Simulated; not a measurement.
**The Sc2CO2 MXene monolayer between two gates**

Wanted: Fermi level and gate voltage of the Sc2CO2 MXene monolayer as it is charged.

Method: plane-wave DFT, PBE-D3(BJ), built-in PAW.

**1. Starting point**

The cell holds 5 atoms: 2 O, 2 Sc and 1 C. Its edges and angles: a = 3.226 Å, b = 3.226 Å, c = 40.650 Å, α = 90.0°, β = 90.0°, γ = 120.0°. Vacuum lies along c.

**2. Relaxation**

The starting cell is a guess, so the in-plane lattice and the atoms are relaxed first, with the slab cut off from its images along the normal.

input.yaml reads:

```yaml
crystal:
  lattice:
    - [3.22608, 0.0, 0.0]
    - [-1.61304, 2.7938672346, 0.0]
    - [0.0, 0.0, 40.6496756124]
  atoms:
    - { symbol: O, position: [0.3333333333, 0.6666666667, 0.4403479174] }
    - { symbol: Sc, position: [0.6666666667, 0.3333333333, 0.4686854766] }
    - { symbol: C, position: [0.0, 0.0, 0.5] }
    - { symbol: Sc, position: [0.3333333333, 0.6666666667, 0.5313145234] }
    - { symbol: O, position: [0.6666666667, 0.3333333333, 0.5596520826] }
  periodic: [true, true, false]
kpoints:
  mp_grid: { grid: [12, 12, 1] }
hamiltonian:
  xc: pbe
  dispersion: d3bj
scf:
  occupations: { method: fermi_dirac, width: 0.05 }
  convergence: { dr2_threshold: 1.0e-09 }
relax:
  f_tol: 0.004
  max_steps: 90
  cell: {}
output:
  write_potential: true
  write_density: true
  volumetric_format: npy
```

The run is started by

```
$ dft run input.yaml --threads 4 --pin off --max-ram 16384MiB --backend cpu --events-out ev --progress --plain --runs-dir out
```

Numbers of over 12 decimals in the logs are rounded to 6 here.

What it wrote:

```text
Warning: relax.cell: scf.convergence.dr2_threshold = 1e-9 eV is looser than the 2.2674413942e-10 eV advised for a relaxation that steers and ends on the stress (1e-10 eV for each atom of the cell: 5, times the square of relax.cell.stress_2d_tol = 0.05 N/m over 14.8 Å (the atoms' height at the walk's start and 5 Å past either face), 3.367e-2 GPa, over a crystal's default 0.05). What an SCF threshold leaves in a stress goes as its square root, and in the free energy as the threshold itself, and one threshold admits the most on a small cell: [figures from the program's tests cut] Set scf.convergence.dr2_threshold to 2.2674413942e-10 eV or tighter. [rest of the remark cut]
Engine: dft, aarch64-unknown-linux-gnu
Pseudopotentials: kind: paw
Pseudopotential: O, paw, valence charge 6, recommended cutoff 420 eV (normal), O.paw
Pseudopotential: Sc, paw, valence charge 11, recommended cutoff 420 eV (normal), Sc.paw
Pseudopotential: C, paw, valence charge 4, recommended cutoff 420 eV (normal), C.paw
Functional definition: PBE
  parameter kappa = 0.804
  parameter beta = 0.066725
  exchange = pbe_x(kappa = kappa, mu = beta*pi^2/3)
  correlation = pbe_c(beta = beta)
Crystal: 5 atoms, lattice volume = 366.385 Å³
Basis set: ecut = 420 eV, 7299 PW (Γ), exchange–correlation on 48×48×576 points (8 copies of the dense FFT grid, shifted against one another)
Bands: 24, of which v1, the nominal top of the filled ones, is band 19 counted from 1 (18 counted from 0)
Symmetry: 12 space group operations
Space group: P-3m1 (ITA 164), of the structure as read, at distance tolerance 7.2e-5 Å
k-points: 19 of 144
Non-local potential: O, projectors of the file, l = 0: 2, l = 1: 2, l = 2: 1
Non-local potential: Sc, projectors of the file, l = 0: 3, l = 1: 2, l = 2: 3, l = 3: 1
Non-local potential: C, projectors of the file, l = 0: 2, l = 1: 2, l = 2: 1
PAW form: soft (Blöchl's): semilocal exchange-correlation on the pseudo side does not see the compensation charge
PAW one-centre angular grid: O, 110 points (default); XC on 64 Gauss nodes
PAW one-centre angular grid: Sc, 590 points (default); XC on 64 Gauss nodes
PAW one-centre angular grid: C, 110 points (default); XC on 64 Gauss nodes
Initial density: superposition of atomic densities (neutral atoms: chi_scale 0, normalization atom), corrected by the library's trained network
Initial wavefunctions: pseudopotential atomic-orbital guess
Functional: x = pbe(κ = 0.804, μ = 0.219515), c = pbe(β = 0.066725)
SCF iter   1: F=—  HF=-5660.326588 eV  |F-HF|=—  |Δ(HF+E_count)|=         —  Δρ=4.56e-3  dr2=2.30e-1  ethr=1.77e-3  ⟨swp⟩=9.3  Hψ=2876  notcnv=0
preconditioner: auto → LDOS  [metal: Δε(μ)=0.033 eV  Ē_g=8.438 eV  σ=0.050 eV  W_gap=0.16  n_scr=24 (ndim 8)  ℏωp=9.1 eV  f_vac=0.807  D(μ)=5.13/eV (n_scr^D=20)  β→1.0]
SCF iter   2: F=—  HF=-5660.310464 eV  |F-HF|=—  |Δ(HF+E_count)|=   1.61e-2  Δρ=2.14e-3  dr2=4.69e-2  ethr=6.06e-4  ⟨swp⟩=2.6  Hψ=723  notcnv=0
SCF iter   3: F=—  HF=-5660.308006 eV  |F-HF|=—  |Δ(HF+E_count)|=   2.46e-3  Δρ=1.21e-3  dr2=1.32e-2  ethr=1.23e-4  ⟨swp⟩=2.2  Hψ=676  notcnv=0
SCF iter   4: F=—  HF=-5660.307370 eV  |F-HF|=—  |Δ(HF+E_count)|=   6.36e-4  Δρ=3.34e-4  dr2=4.48e-4  ethr=3.48e-5  ⟨swp⟩=2.2  Hψ=578  notcnv=0
SCF iter   5: F=—  HF=-5660.307467 eV  |F-HF|=—  |Δ(HF+E_count)|=   9.71e-5  Δρ=1.50e-4  dr2=9.58e-5  ethr=1.18e-6  ⟨swp⟩=3.6  Hψ=1064  notcnv=0
SCF iter   6: F=—  HF=-5660.307397 eV  |F-HF|=—  |Δ(HF+E_count)|=   6.99e-5  Δρ=5.29e-5  dr2=7.77e-6  ethr=2.52e-7  ⟨swp⟩=2.8  Hψ=894  notcnv=0
SCF iter   7: F=—  HF=-5660.307400 eV  |F-HF|=—  |Δ(HF+E_count)|=   3.11e-6  Δρ=1.19e-5  dr2=6.65e-7  ethr=2.04e-8  ⟨swp⟩=3.2  Hψ=1045  notcnv=0
SCF iter   8: F=—  HF=-5660.307400 eV  |F-HF|=—  |Δ(HF+E_count)|=   3.12e-7  Δρ=2.71e-6  dr2=2.88e-8  ethr=1.75e-9  ⟨swp⟩=3.2  Hψ=1010  notcnv=0
SCF iter   9: F=—  HF=-5660.307400 eV  |F-HF|=—  |Δ(HF+E_count)|=   1.20e-7  Δρ=5.51e-7  dr2=1.58e-9  ethr=7.59e-11  ⟨swp⟩=3.6  Hψ=1132  notcnv=0
SCF iter  10: F=-5660.307400 eV  HF=-5660.307400 eV  |F-HF|=6.83e-10  |Δ(HF+E_count)|=   2.02e-8  Δρ=1.16e-7  dr2=3.70e-11  ethr=2.63e-12  ⟨swp⟩=11.2  Hψ=3486  notcnv=0
SCF 1 converged in 10 iterations: F = -5660.307400 eV  dr2 = 3.70e-11
  greatest PAW one-centre occupation: 0.998 electrons in one spin orbital (limit 2), on the Sc atom at site 3 (counted from 0), in its partial waves of l = 0
relax step   1: F+E_penalty+E_count = -5660.30740029 eV  Δ(F+E_penalty+E_count) = +0.000e0 eV  max|allowed force component| = 4.992e0 eV/Å  Δτ_max = 0.0000 Å  P = -0.273 N/m  Ω = 366.385 Å³  fix = [c, alpha, beta]  reactions: c -0.000 N/m  (10 SCF iters, accepted)
Crystal: 5 atoms, lattice volume = 372.756 Å³
Basis set: ecut = 420 eV, 7431 PW (Γ), exchange–correlation on 48×48×576 points (8 copies of the dense FFT grid, shifted against one another)
Initial density: handed on by an earlier stage of this run
Initial wavefunctions: those handed on with the density
SCF iter   1: F=—  HF=-5662.562939 eV  |F-HF|=—  |Δ(HF+E_count)|=         —  Δρ=2.56e-2  dr2=3.67e0  ethr=3.10e-3  ⟨swp⟩=16.5  Hψ=3457  notcnv=0
preconditioner: auto → LDOS  [metal: Δε(μ)=0.090 eV  Ē_g=9.315 eV  σ=0.050 eV  W_gap=0.41  n_scr=24 (ndim 8)  ℏωp=9.0 eV  f_vac=0.802  D(μ)=2.62/eV (n_scr^D=14)  β→1.0]
SCF iter   2: F=—  HF=-5662.061312 eV  |F-HF|=—  |Δ(HF+E_count)|=   5.02e-1  Δρ=1.49e-2  dr2=5.23e-1  ethr=3.10e-3  ⟨swp⟩=3.4  Hψ=1089  notcnv=0  defer=2
SCF iter   3: F=—  HF=-5661.969900 eV  |F-HF|=—  |Δ(HF+E_count)|=   9.14e-2  Δρ=4.93e-3  dr2=1.75e-1  ethr=1.38e-3  ⟨swp⟩=2.7  Hψ=1008  notcnv=0  defer=1
SCF iter   4: F=—  HF=-5661.954624 eV  |F-HF|=—  |Δ(HF+E_count)|=   1.53e-2  Δρ=2.34e-3  dr2=3.29e-2  ethr=4.60e-4  ⟨swp⟩=2.7  Hψ=730  notcnv=0  defer=1
SCF iter   5: F=—  HF=-5661.949368 eV  |F-HF|=—  |Δ(HF+E_count)|=   5.26e-3  Δρ=6.46e-4  dr2=1.62e-3  ethr=8.66e-5  ⟨swp⟩=2.6  Hψ=817  notcnv=0
SCF iter   6: F=—  HF=-5661.949652 eV  |F-HF|=—  |Δ(HF+E_count)|=   2.84e-4  Δρ=1.80e-4  dr2=1.92e-4  ethr=4.28e-6  ⟨swp⟩=3.3  Hψ=951  notcnv=0
SCF iter   7: F=—  HF=-5661.949640 eV  |F-HF|=—  |Δ(HF+E_count)|=   1.20e-5  Δρ=4.43e-5  dr2=7.53e-6  ethr=5.05e-7  ⟨swp⟩=3.1  Hψ=874  notcnv=0
SCF iter   8: F=—  HF=-5661.949734 eV  |F-HF|=—  |Δ(HF+E_count)|=   9.40e-5  Δρ=1.65e-5  dr2=7.80e-7  ethr=1.98e-8  ⟨swp⟩=2.9  Hψ=955  notcnv=0
SCF iter   9: F=—  HF=-5661.949729 eV  |F-HF|=—  |Δ(HF+E_count)|=   5.22e-6  Δρ=3.58e-6  dr2=3.23e-8  ethr=2.05e-9  ⟨swp⟩=3.2  Hψ=1028  notcnv=0
SCF iter  10: F=—  HF=-5661.949729 eV  |F-HF|=—  |Δ(HF+E_count)|=   1.12e-7  Δρ=7.18e-7  dr2=1.19e-9  ethr=8.51e-11  ⟨swp⟩=3.2  Hψ=988  notcnv=0
[...]
SCF iter   6: F=—  HF=-5662.113250 eV  |F-HF|=—  |Δ(HF+E_count)|=   1.41e-7  Δρ=8.90e-5  dr2=3.99e-5  ethr=1.03e-6  ⟨swp⟩=3.1  Hψ=860  notcnv=0
SCF iter   7: F=—  HF=-5662.113267 eV  |F-HF|=—  |Δ(HF+E_count)|=   1.70e-5  Δρ=2.02e-5  dr2=1.58e-6  ethr=1.05e-7  ⟨swp⟩=2.7  Hψ=783  notcnv=0
SCF iter   8: F=—  HF=-5662.113272 eV  |F-HF|=—  |Δ(HF+E_count)|=   4.18e-6  Δρ=6.54e-6  dr2=1.17e-7  ethr=4.17e-9  ⟨swp⟩=2.9  Hψ=946  notcnv=0
SCF iter   9: F=—  HF=-5662.113272 eV  |F-HF|=—  |Δ(HF+E_count)|=   1.24e-7  Δρ=1.38e-6  dr2=4.81e-9  ethr=3.08e-10  ⟨swp⟩=3.2  Hψ=999  notcnv=0
SCF iter  10: F=-5662.113272 eV  HF=-5662.113272 eV  |F-HF|=3.67e-9  |Δ(HF+E_count)|=   2.99e-8  Δρ=2.64e-7  dr2=1.58e-10  ethr=2.63e-12  ⟨swp⟩=11.3  Hψ=3512  notcnv=0
SCF 3 converged in 10 iterations: F = -5662.113272 eV  dr2 = 1.58e-10
relax step   3: F+E_penalty+E_count = -5662.11327171 eV  Δ(F+E_penalty+E_count) = -1.635e-1 eV  max|allowed force component| = 8.695e-1 eV/Å  Δτ_max = 0.0671 Å  P = -1.880 N/m  Ω = 369.687 Å³  energy of the carried Pulay correction = -1.688e-3 eV  fix = [c, alpha, beta]  reactions: c -0.000 N/m  (10 SCF iters, accepted)
[...]
relax step   4: F+E_penalty+E_count = -5662.20564960 eV  Δ(F+E_penalty+E_count) = -9.238e-2 eV  max|allowed force component| = 1.397e-1 eV/Å  Δτ_max = 0.1091 Å  P = +0.341 N/m  Ω = 362.202 Å³  energy of the carried Pulay correction = +2.161e-3 eV  fix = [c, alpha, beta]  reactions: c +0.000 N/m  (11 SCF iters, accepted)
[...]
relax step   5: F+E_penalty+E_count = -5662.20955582 eV  Δ(F+E_penalty+E_count) = -3.906e-3 eV  max|allowed force component| = 4.496e-2 eV/Å  Δτ_max = 0.0314 Å  P = -0.004 N/m  Ω = 362.068 Å³  energy of the carried Pulay correction = +2.230e-3 eV  fix = [c, alpha, beta]  reactions: c -0.000 N/m  (10 SCF iters, accepted)
[...]
relax step   6: F+E_penalty+E_count = -5662.20912350 eV  Δ(F+E_penalty+E_count) = +4.323e-4 eV  max|allowed force component| = 2.783e-2 eV/Å  Δτ_max = 0.0080 Å  P = -0.107 N/m  Ω = 363.050 Å³  energy of the carried Pulay correction = +1.721e-3 eV  fix = [c, alpha, beta]  reactions: c -0.000 N/m  (9 SCF iters, accepted)
[...]
relax step   7: F+E_penalty+E_count = -5662.20960760 eV  Δ(F+E_penalty+E_count) = -4.841e-4 eV  max|allowed force component| = 1.355e-3 eV/Å  Δτ_max = 0.0042 Å  P = +0.015 N/m  Ω = 362.429 Å³  energy of the carried Pulay correction = +2.043e-3 eV  fix = [c, alpha, beta]  reactions: c +0.000 N/m  (8 SCF iters, accepted)
Initial wavefunctions: pseudopotential atomic-orbital guess (no wavefunctions were taken with the density)
iter 1 solved again at ethr=7.67e-8 eV; its pass at ethr=3.10e-3 eV (dr2=2.92e-5 eV) is discarded
SCF iter   1: F=—  HF=-5662.207918 eV  |F-HF|=—  |Δ(HF+E_count)|=         —  Δρ=3.02e-5  dr2=5.00e-7  ethr=7.67e-8  ⟨swp⟩=5.9  Hψ=4830  notcnv=0
preconditioner: auto → LDOS  [metal: Δε(μ)=0.058 eV  Ē_g=9.087 eV  σ=0.050 eV  W_gap=0.26  n_scr=24 (ndim 8)  ℏωp=9.1 eV  f_vac=0.802  D(μ)=3.31/eV (n_scr^D=16)  β→1.0]
SCF iter   2: F=—  HF=-5662.207893 eV  |F-HF|=—  |Δ(HF+E_count)|=   2.52e-5  Δρ=1.20e-5  dr2=3.58e-7  ethr=1.32e-9  ⟨swp⟩=3.2  Hψ=1006  notcnv=0
SCF iter   3: F=—  HF=-5662.207893 eV  |F-HF|=—  |Δ(HF+E_count)|=   4.59e-8  Δρ=2.31e-6  dr2=2.40e-8  ethr=9.42e-10  ⟨swp⟩=2.6  Hψ=767  notcnv=0
SCF iter   4: F=—  HF=-5662.207893 eV  |F-HF|=—  |Δ(HF+E_count)|=   6.77e-8  Δρ=1.13e-6  dr2=7.54e-9  ethr=6.33e-11  ⟨swp⟩=3.3  Hψ=966  notcnv=0
SCF iter   5: F=—  HF=-5662.207893 eV  |F-HF|=—  |Δ(HF+E_count)|=   1.55e-8  Δρ=7.36e-7  dr2=3.37e-9  ethr=1.98e-11  ⟨swp⟩=1.8  Hψ=585  notcnv=0
SCF iter   6: F=-5662.207893 eV  HF=-5662.207893 eV  |F-HF|=8.62e-9  |Δ(HF+E_count)|=   1.69e-8  Δρ=2.12e-7  dr2=2.65e-10  ethr=2.63e-12  ⟨swp⟩=12.4  Hψ=3846  notcnv=0
SCF 8 converged in 6 iterations: F = -5662.207893 eV  dr2 = 2.65e-10
relax step   8: F+E_penalty+E_count = -5662.20789324 eV  Δ(F+E_penalty+E_count) = +1.714e-3 eV  max|allowed force component| = 1.263e-3 eV/Å  Δτ_max = 0.0000 Å  P = -0.038 N/m  Ω = 362.429 Å³  fix = [c, alpha, beta]  reactions: c -0.000 N/m  stress off target by 3.76e-2 N/m on what of the cell is left free  SCF on the basis re-selected at this cell (its energy is not comparable with the rows above)  (6 SCF iters)
basis re-selected at this cell: Δ(F+E_penalty+E_count) = +1.714e-3 eV, ΔP = -0.053 N/m vs the last step (what re-selecting the basis moved, of the pressure what is left beyond the Pulay correction that the steps carried, after the strain that the cell walked since its last selection, with what the two solves' SCF thresholds leave and, on support functions, any second-order correction that the steps lacked; it is no m [...]
WARN: The output density's exchange-correlation potential varies sharply where the density is thin. Do not read a vacuum level from v_tot or v_xc, or from such a field of the output density. On a cell that repeats whose density bears no net charge and no dipole along the vacuum's axis use v_es (v_loc + v_h of the components); under efield.dipole_correction with no amplitude use v_es + v_field, which holds any externa [...]
SCF converged after 6 iterations
Free energy (F): -5662.207893 eV
Harris-Foulkes:  -5662.207893 eV  (|F-HF|=8.62e-9)
Internal energy: -5662.182037 eV  (E = F + TS)
E sigma→0 (E₀):  -5662.194965 eV
Entropy (-TS):   -0.025857 eV (-5.171 meV/atom)
Fermi energy:    -6.527478 eV
--- Per-component energies (eV) ---
  E_band       = -878.287044
  E_kinetic    = 960.064853
  E_local      = -118902.556437  (includes V_loc(G=0)·N_el)
  E_nonlocal   = 282.635335
  E_hartree    = 58797.599363
  E_xc         = -405.795289
  E_vxc        = -508.058936  (∫ρ·V_xc dr)
  E_paw        = -2323.283470  (= ΣΔE_a)
  E_vpaw       = -305.576373  (= ΣTr[D̂ρ^β])
  E_aug_tail   = 0.004897  (compensation charges beyond the density's cutoff)
  E_ewald      = 55930.031711
  E_disp       = -0.882999  (pairwise vdW)
  E_smearing   = -0.025857  (= −TS)
  E_closure    = -0.000000  (closes the sum)
  Σ components = -5662.207893   (vs F -5662.207893, Δ=0.00e0)
--- Forces (eV/Å), atoms counted from 1 ---
  atom   1  O      0.00000000    -0.00000000    -0.00126346
  atom   2  Sc     0.00000000     0.00000000     0.00090395
  atom   3  C      0.00000000     0.00000000     0.00000000
  atom   4  Sc     0.00000000    -0.00000000    -0.00090395
  atom   5  O      0.00000000     0.00000000     0.00126346
  max |Σ_I F_I| component: 2.78e-17 eV/Å
--- 2D stress c σ (N/m, compression-positive) ---
       -0.037622       0.000000      -0.000000
        0.000000      -0.037622       0.000000
       -0.000000       0.000000      -0.000000
  P = ½ c Tr σ = -0.0376 N/m
--- Band table (eV; the first three rows and the last of 19) ---
  k-point 0: bands = [... 15 lower, -9.5703, -9.2921, -6.7900, -4.7877, -4.7877, -2.3619, -2.3619, -2.0166, ... 1 higher]
  k-point 1: bands = [... 15 lower, -9.5246, -9.2223, -6.6725, -5.2407, -4.9516, -2.3888, -2.2713, -2.1862, ... 1 higher]
  k-point 2: bands = [... 15 lower, -9.4018, -9.0507, -6.4925, -6.2095, -5.3003, -2.6645, -2.2059, -2.0630, ... 1 higher]
  k-point 18: bands = [... 15 lower, -8.8693, -8.8693, -7.6375, -7.4661, -7.4661, -2.9022, -2.0959, -2.0445, ... 1 higher]
  the weakly bound empty levels are not read free of the cell's end (no_gap_told)
--- Relaxed structure (7 steps of the walk, 7 accepted, 1 SCFs on fresh bases) ---
  F+E_penalty+E_count = -5662.20789324 eV   max|allowed force component| = 1.263e-3 eV/Å   (the final SCF, on the basis selected at the relaxed cell)
  cell:  # Å, volume = 362.4289 Å³
    - [3.208615, 0, 0]
    - [-1.604307, 2.778742, 0]
    - [0, 0, 40.6496756124]
  atoms:
    - { symbol: O, position: [0.333333, 0.666667, 0.440001] }
    - { symbol: Sc, position: [0.666667, 0.333333, 0.458684] }
    - { symbol: C, position: [0, 0, 0.500000] }
    - { symbol: Sc, position: [0.333333, 0.666667, 0.541316] }
    - { symbol: O, position: [0.666667, 0.333333, 0.559999] }
```

Wall time 22 s (4 threads of Arm Neoverse V2, shared host); peak memory 0.77 GiB; 83 s of CPU time.

Step by step:

```
step  energy less that of the first step (eV)  largest force component (eV/Å)  volume (Å³)
   1                                   0.0000                          4.9922       366.39
   2                                  -1.6423                          1.6505       372.76
   3                                  -1.8059                          0.8695       369.69
   4                                  -1.8983                          0.1397       362.20
   5                                  -1.9022                          0.0450       362.07
   6                                  -1.9017                          0.0278       363.05
   7                                  -1.9022                          0.0014       362.43
  8*                                  -1.9005                          0.0013       362.43
```

Relaxation steps marked * repeat the geometry before them on a plane-wave basis chosen anew for their cell, so energy and pressure can jump there.

The run keeps the 12 symmetry operations that it works with, so distortions that break them were not tested.

| cell as run | before | after | change |
| --- | --- | --- | --- |
| a (Å) | 3.226 | 3.209 | -0.5 % |
| b (Å) | 3.226 | 3.209 | -0.5 % |

The atoms that moved most (Å, along periodic axes as changes of fractional coordinates times the final cell, across vacuum about the mean position):

```csv
atom,dx,dy,dz,length
Sc4,0.000,0.000,0.407,0.407
Sc2,0.000,0.000,-0.407,0.407
O5,0.000,0.000,0.014,0.014
O1,0.000,0.000,-0.014,0.014
```

The relaxed structure:

```cif
data_structure
_symmetry_space_group_name_H-M 'P 1'
_symmetry_Int_Tables_number 1
_cell_length_a 3.2086
_cell_length_b 3.2086
_cell_length_c 40.6497
_cell_angle_alpha 90.000
_cell_angle_beta 90.000
_cell_angle_gamma 120.000
_cell_volume 362.43
loop_
_atom_site_label
_atom_site_type_symbol
_atom_site_fract_x
_atom_site_fract_y
_atom_site_fract_z
_atom_site_occupancy
O1 O 0.33333 0.66667 0.44000 1
Sc2 Sc 0.66667 0.33333 0.45868 1
C3 C 0.00000 0.00000 0.50000 1
Sc4 Sc 0.33333 0.66667 0.54132 1
O5 O 0.66667 0.33333 0.56000 1
```

Numbers from this step:

```yaml
energy_at_zero_smearing: -5662.1950 eV
```

The lattice constant a goes from 3.226 to 3.209 Å.

[end of part 1 of 4]

[Logs are printed without paths, hosts, clocks, repeated set-up lines and the standing remarks that a program may print on its own settings, such as how far it seeks lower states.]

[Hosts, paths, dates, database ids (printed as entryN), source tags and the programs' standing remarks are cut or masked in the printed files.]

[Maps of the electrostatic potential energy from the program leave out the sawtooth potential of an applied field or a dipole correction, so their vacuum need not be flat; planar profiles and work functions include it.]
